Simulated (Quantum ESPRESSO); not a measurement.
## Ag (Silver): electron-phonon coupling

How strong is the electron-phonon coupling in Ag (Silver)?

Main program and level: Quantum ESPRESSO 7.5; DFT PBEsol, scalar-relativistic, plane waves, PseudoDojo norm-conserving pseudopotentials.

### Step 1. Starting point

Symmetry: Fm-3m, No. 225, cubic system. The conventional cell has a = 4.085 Å, b = 4.085 Å, c = 4.085 Å, α = 90.00°, β = 90.00°, γ = 90.00°. Ag has 12 Ag at 2.89 Å nearest.

### Step 2. A probe with smearing

A cheap run with smearing and empty bands tells whether the crystal has a gap, which decides between fixed occupations and smearing later on.

probe.in

```
 &control
    calculation='scf',
    prefix='x',
    outdir='./tmp',
    pseudo_dir='./pseudo',
    tprnfor=.true.,
    tstress=.true.,
    verbosity='high',
 /
 &system
    ibrav=0,
    nat=1,
    ntyp=1,
    ecutwfc=82.0,
    occupations='smearing',
    smearing='gaussian',
    degauss=0.01,
 /
 &electrons
    conv_thr=1.0d-07,
    mixing_beta=0.7,
    electron_maxstep=100,
 /
ATOMIC_SPECIES
 Ag    107.8682  Ag.upf
CELL_PARAMETERS angstrom
     0.000000000    2.042750000    2.042750000
     2.042750000    0.000000000    2.042750000
     2.042750000    2.042750000    0.000000000
ATOMIC_POSITIONS crystal
 Ag     0.000000000   0.000000000   0.000000000
K_POINTS automatic
 8 8 8 0 0 0
```

Launch:

```sh
> OMP_NUM_THREADS=1 mpirun -n 4 pw.x -nk 4 -in probe.in > probe.out
```

The log of the run:

```text
[banners, grids, parts of the stress and lines that vanish by symmetry left out]
Program PWSCF v.7.5
     Message from routine setup:
     using ibrav=0 with symmetry is DISCOURAGED, use correct ibrav instead
[...]
kinetic-energy cutoff     =      82.0000  Ry
     charge density cutoff     =     328.0000  Ry
     scf convergence threshold =      1.0E-07
[...]
Exchange-correlation= PBESOL
                           (   1   4  10   8   0   0   0)
[...]
48 Sym. Ops., with inversion, found
[...]
(     0          1          0      )
                  (     0          0          1      )
[...]
( -0.0000000  1.0000000  0.0000000 )
                  ( -0.0000000  0.0000000  1.0000000 )
[...]
(     1          0         -1      )
                  (     0          0         -1      )
[...]
(  1.0000000 -0.0000000 -0.0000000 )
                  (  0.0000000 -1.0000000 -0.0000000 )
[...]
(    -1          1          0      )
                  (     0          1         -1      )
[...]
( -1.0000000  0.0000000 -0.0000000 )
                  ( -0.0000000  1.0000000 -0.0000000 )
[...]
number of k points=    29  Gaussian smearing, width (Ry)=  0.0100
[...]
End of self-consistent calculation
[...]
the Fermi energy is    17.0708 ev
!    total energy              =    -309.79395366 Ry
[...]
convergence has been achieved in   6 iterations
[...]
atom    1 type  1   force =     0.00000000    0.00000000    0.00000000
[...]
Total force =     0.000000     Total SCF correction =     0.000000
[...]
total   stress  (Ry/bohr**3)                   (kbar)     P=      -21.85
[...]
XML data file, charge density, pseudopotentials, collected wavefunctions

   JOB DONE.
```

Wall time 2.1 s (4 MPI ranks of Arm Neoverse V1, shared host).

Numbers from this step:

```yaml
volume_per_atom: 17.05 Å³
pressure: -2.185 GPa
gap_on_the_k_mesh: 0 eV
```

No gap opens on this mesh, so smearing is kept; the start stands at -2.2 GPa.

### Step 3. Relaxation

The relaxation runs at a cutoff a fifth above that of the response, since stress converges more slowly with the basis than frequencies do. Forces and stress are brought to rest with tight thresholds.

relax.in

```
 &control
    calculation='vc-relax',
    prefix='x',
    outdir='./tmp',
    pseudo_dir='./pseudo',
    tprnfor=.true.,
    tstress=.true.,
    forc_conv_thr=2.0d-05,
    etot_conv_thr=1.0d-07,
    nstep=40,
 /
 &system
    ibrav=0,
    nat=1,
    ntyp=1,
    ecutwfc=98,
    occupations='smearing',
    smearing='mv',
    degauss=0.02,
 /
 &electrons
    conv_thr=1.0d-11,
    mixing_beta=0.7,
    electron_maxstep=100,
 /
 &ions
 /
 &cell
    press_conv_thr=0.2,
 /
ATOMIC_SPECIES
 Ag    107.8682  Ag.upf
CELL_PARAMETERS angstrom
     0.000000000    2.042750000    2.042750000
     2.042750000    0.000000000    2.042750000
     2.042750000    2.042750000    0.000000000
ATOMIC_POSITIONS crystal
 Ag     0.000000000   0.000000000   0.000000000
K_POINTS automatic
 16 16 16 0 0 0
```

Launch:

```sh
> OMP_NUM_THREADS=1 mpirun -n 4 pw.x -nk 4 -in relax.in > relax.out
```

The log of the run:

```text
[banners, grids, parts of the stress and lines that vanish by symmetry left out]
[banner, memory and clock lines left out]
Program PWSCF v.7.5

[...]
kinetic-energy cutoff     =      98.0000  Ry
     charge density cutoff     =     392.0000  Ry
     scf convergence threshold =      1.0E-11
[...]
energy convergence thresh.=      1.0E-07
     force convergence thresh. =      2.0E-05
     press convergence thresh. =      2.0E-01
     Exchange-correlation= PBESOL
                           (   1   4  10   8   0   0   0)
[...]
48 Sym. Ops., with inversion, found
[...]
number of k points=   145  Marzari-Vanderbilt smearing, width (Ry)=  0.0200
[...]
End of self-consistent calculation
[...]
the Fermi energy is    17.1655 ev
!    total energy              =    -309.79612249 Ry
[...]
convergence has been achieved in   9 iterations
[...]
atom    1 type  1   force =     0.00000000    0.00000000    0.00000000
     Total force =     0.000000     Total SCF correction =     0.000000
[...]
total   stress  (Ry/bohr**3)                   (kbar)     P=      -25.36
[...]
number of bfgs steps    =   0
[...]
CELL_PARAMETERS (angstrom)
[...]
ATOMIC_POSITIONS (crystal)
Ag               0.0000000000        0.0000000000        0.0000000000
[...]
New effective cutoffs (rho, wfc):  392.83   98.84
[...]
End of self-consistent calculation
[...]
the Fermi energy is    17.4636 ev
!    total energy              =    -309.79630853 Ry
[...]
convergence has been achieved in   6 iterations
[...]
atom    1 type  1   force =     0.00000000    0.00000000    0.00000000
     Total force =     0.000000     Total SCF correction =     0.000000
[...]
total   stress  (Ry/bohr**3)                   (kbar)     P=      -11.37
[...]
number of bfgs steps    =   1
[...]
CELL_PARAMETERS (angstrom)
[...]
ATOMIC_POSITIONS (crystal)
Ag               0.0000000000        0.0000000000        0.0000000000
[...]
New effective cutoffs (rho, wfc):  395.56   99.53
[...]
End of self-consistent calculation
[...]
the Fermi energy is    17.7068 ev
!    total energy              =    -309.79635196 Ry
[...]
convergence has been achieved in   7 iterations
[...]
atom    1 type  1   force =     0.00000000    0.00000000    0.00000000
     Total force =     0.000000     Total SCF correction =     0.000000
[...]
total   stress  (Ry/bohr**3)                   (kbar)     P=        0.67
[...]
number of bfgs steps    =   2
[...]
CELL_PARAMETERS (angstrom)
[...]
ATOMIC_POSITIONS (crystal)
Ag               0.0000000000        0.0000000000        0.0000000000
[...]
New effective cutoffs (rho, wfc):  395.41   99.49
[...]
End of self-consistent calculation
[...]
the Fermi energy is    17.6933 ev
!    total energy              =    -309.79635210 Ry
[...]
convergence has been achieved in   5 iterations
[...]
atom    1 type  1   force =     0.00000000    0.00000000    0.00000000
     Total force =     0.000000     Total SCF correction =     0.000000
[...]
total   stress  (Ry/bohr**3)                   (kbar)     P=       -0.02
[...]
number of bfgs steps    =   3
[...]
small trust_radius: resetting bfgs history
[...]
CELL_PARAMETERS (angstrom)
[...]
ATOMIC_POSITIONS (crystal)
Ag               0.0000000000        0.0000000000        0.0000000000
[...]
New effective cutoffs (rho, wfc):  395.41   99.49
[...]
End of self-consistent calculation
[...]
the Fermi energy is    17.6936 ev
!    total energy              =    -309.79635210 Ry
[...]
convergence has been achieved in   2 iterations
[...]
atom    1 type  1   force =     0.00000000    0.00000000    0.00000000
     Total force =     0.000000     Total SCF correction =     0.000000
[...]
total   stress  (Ry/bohr**3)                   (kbar)     P=       -0.01
[...]
bfgs converged in   5 scf cycles and   4 bfgs steps
[...]
End of BFGS Geometry Optimization
     Final enthalpy           =    -309.7963520988 Ry
     File ./tmp/x.bfgs deleted, as requested
[...]
CELL_PARAMETERS (angstrom)
[...]
ATOMIC_POSITIONS (crystal)
Ag               0.0000000000        0.0000000000        0.0000000000
[...]
Final scf calculation at the relaxed structure.
[...]
kinetic-energy cutoff     =      98.0000  Ry
     charge density cutoff     =     392.0000  Ry
     scf convergence threshold =      1.0E-13
[...]
press convergence thresh. =      2.0E-01
     Exchange-correlation= PBESOL
                           (   1   4  10   8   0   0   0)
[...]
48 Sym. Ops., with inversion, found
[...]
number of k points=   145  Marzari-Vanderbilt smearing, width (Ry)=  0.0200
[...]
End of self-consistent calculation
[...]
the Fermi energy is    17.6936 ev
!    total energy              =    -309.79635022 Ry
[...]
convergence has been achieved in   9 iterations
[...]
atom    1 type  1   force =     0.00000000    0.00000000    0.00000000
     Total force =     0.000000     Total SCF correction =     0.000000
[...]
total   stress  (Ry/bohr**3)                   (kbar)     P=       -0.00
[...]
XML data file, charge density, pseudopotentials, collected wavefunctions
```

Run time: 71 s. Hardware: 4 MPI ranks.

Step by step:

```tsv
step	energy less that of the first step (eV)	largest force (eV/Å)	pressure (GPa)	volume (Å³)
1	0.0000	0.0000	-2.54	17.05
2	-0.0025	0.0000	-1.14	16.83
3	-0.0031	0.0000	0.07	16.65
4	-0.0031	0.0000	0.00	16.66
5	-0.0031	0.0000	0.00	16.66
6	-0.0031	0.0000	0.00	16.66
```

```tsv
conventional cell, symmetrised	before	after	change
a (Å)	4.085	4.055	-0.8 %
b (Å)	4.085	4.055	-0.8 %
c (Å)	4.085	4.055	-0.8 %
volume (Å³/atom)	17.05	16.66	-2.3 %
```

Final coordinates:

```
Ag
1.0
     0.00000    2.02728    2.02728
     2.02728    0.00000    2.02728
     2.02728    2.02728    0.00000
Ag
1
Cartesian
  0.0000 0.0000 0.0000
```

The last row of the table of steps is pw.x's closing run on a basis chosen anew for the final cell, so its energy can jump.

Read from the output:

```
volume per atom : 16.66 Å³
pressure        : 0 GPa
```

The volume changes by -2.3 % from the cell with which this run began.

### Step 4. Self-consistent run for the response

The response is built on this ground state, so it is converged far tighter than an energy would need. Smearing stays on, as the first look found no gap above 0.3 eV.

scf.in

```
 &control
    calculation='scf',
    prefix='x',
    outdir='./tmp',
    pseudo_dir='./pseudo',
    tprnfor=.true.,
    tstress=.true.,
 /
 &system
    ibrav=0,
    nat=1,
    ntyp=1,
    ecutwfc=82.0,
    occupations='smearing',
    smearing='mv',
    degauss=0.02,
 /
 &electrons
    conv_thr=1.0d-12,
    mixing_beta=0.7,
    electron_maxstep=100,
 /
ATOMIC_SPECIES
 Ag    107.8682  Ag.upf
CELL_PARAMETERS angstrom
     0.000000000    2.027279393    2.027279393
     2.027279393    0.000000000    2.027279393
     2.027279393    2.027279393    0.000000000
ATOMIC_POSITIONS crystal
 Ag     0.000000000   0.000000000   0.000000000
K_POINTS automatic
 16 16 16 0 0 0
```

Launch:

```sh
> OMP_NUM_THREADS=1 mpirun -n 4 pw.x -nk 4 -in scf.in > scf.out
```

The log of the run:

```text
[banners, grids, parts of the stress and lines that vanish by symmetry left out]
[banner, memory and clock lines left out]
Program PWSCF v.7.5

[...]
kinetic-energy cutoff     =      82.0000  Ry
     charge density cutoff     =     328.0000  Ry
     scf convergence threshold =      1.0E-12
[...]
Exchange-correlation= PBESOL
                           (   1   4  10   8   0   0   0)
[...]
48 Sym. Ops., with inversion, found
[...]
number of k points=   145  Marzari-Vanderbilt smearing, width (Ry)=  0.0200
[...]
End of self-consistent calculation
[...]
the Fermi energy is    17.6936 ev
!    total energy              =    -309.79628634 Ry
[...]
convergence has been achieved in   9 iterations
[...]
atom    1 type  1   force =     0.00000000    0.00000000    0.00000000
     Total force =     0.000000     Total SCF correction =     0.000000
[...]
total   stress  (Ry/bohr**3)                   (kbar)     P=       -1.86
[...]
XML data file, charge density, pseudopotentials, collected wavefunctions
```

The job ended after 8.6 s (4 MPI ranks).

Numbers from this step:

```yaml
pressure: -0.1860 GPa
```

The cell stands at -0.19 GPa, close enough for phonons.

### Step 5. Levels on a dense mesh

The coupling is a sum over pairs of states at the Fermi level and needs a much denser mesh than the density does.

scf_fit.in, as its differences from scf.in of step 4:

```diff
@@ -16,5 +16,6 @@
     degauss=0.02,
+    la2F=.true.,
  /
  &electrons
-    conv_thr=1.0d-12,
+    conv_thr=1.0d-10,
     mixing_beta=0.7,
@@ -31,2 +32,2 @@
 K_POINTS automatic
- 16 16 16 0 0 0
+ 32 32 32 0 0 0
```

Launch:

```sh
> OMP_NUM_THREADS=1 mpirun -n 4 pw.x -nk 4 -in scf_fit.in > scf_fit.out
```

The log of the run:

```text
[banners, grids, parts of the stress and lines that vanish by symmetry left out]
[banner, memory and clock lines left out]
Program PWSCF v.7.5

[...]
kinetic-energy cutoff     =      82.0000  Ry
     charge density cutoff     =     328.0000  Ry
     scf convergence threshold =      1.0E-10
[...]
Exchange-correlation= PBESOL
                           (   1   4  10   8   0   0   0)
[...]
48 Sym. Ops., with inversion, found
[...]
number of k points=   897  Marzari-Vanderbilt smearing, width (Ry)=  0.0200
[...]
End of self-consistent calculation
[...]
the Fermi energy is    17.7976 ev
!    total energy              =    -309.79630325 Ry
[...]
convergence has been achieved in   9 iterations
[...]
atom    1 type  1   force =     0.00000000    0.00000000    0.00000000
     Total force =     0.000000     Total SCF correction =     0.000000
[...]
total   stress  (Ry/bohr**3)                   (kbar)     P=       -2.24
[...]
XML data file, charge density, pseudopotentials, collected wavefunctions
```

It took 48 s on 4 MPI ranks; 3.2 min of CPU time.

This step gave:

| Property | Result |
| --- | --- |
| pressure | -0.2240 GPa |

### Step 6. Self-consistent run for the response

The run on the dense mesh left its levels for the electron-phonon sums; ph.x needs the ground state on the coarse mesh, so pw.x runs once more in the same folder.

scf.in is that of step 4.

Launch:

```sh
> OMP_NUM_THREADS=1 mpirun -n 4 pw.x -nk 4 -in scf.in > scf.out
```

The log of the run:

```text
[banners, grids, parts of the stress and lines that vanish by symmetry left out]
[banner, memory and clock lines left out]
Program PWSCF v.7.5

[...]
kinetic-energy cutoff     =      82.0000  Ry
     charge density cutoff     =     328.0000  Ry
     scf convergence threshold =      1.0E-12
[...]
Exchange-correlation= PBESOL
                           (   1   4  10   8   0   0   0)
[...]
48 Sym. Ops., with inversion, found
[...]
number of k points=   145  Marzari-Vanderbilt smearing, width (Ry)=  0.0200
[...]
End of self-consistent calculation
[...]
the Fermi energy is    17.6936 ev
!    total energy              =    -309.79628634 Ry
[...]
convergence has been achieved in   9 iterations
[...]
atom    1 type  1   force =     0.00000000    0.00000000    0.00000000
     Total force =     0.000000     Total SCF correction =     0.000000
[...]
total   stress  (Ry/bohr**3)                   (kbar)     P=       -1.86
[...]
XML data file, charge density, pseudopotentials, collected wavefunctions
```

Run time: 8.7 s. Hardware: 4 MPI ranks; 34 s of CPU time.

Numbers from this step:

| Item | Value |
| --- | --- |
| pressure | -0.1860 GPa |

(Part 1 of 3 ends here.)

[Host names and launcher messages were left out of these logs when they were recorded.]

[Logs are printed without paths, hosts, clocks, repeated set-up lines and the standing remarks that a program may print on its own settings, such as how far it seeks lower states.]

[Hosts, paths, dates, database ids (printed as entryN), source tags and the programs' standing remarks are cut or masked in the printed files.]
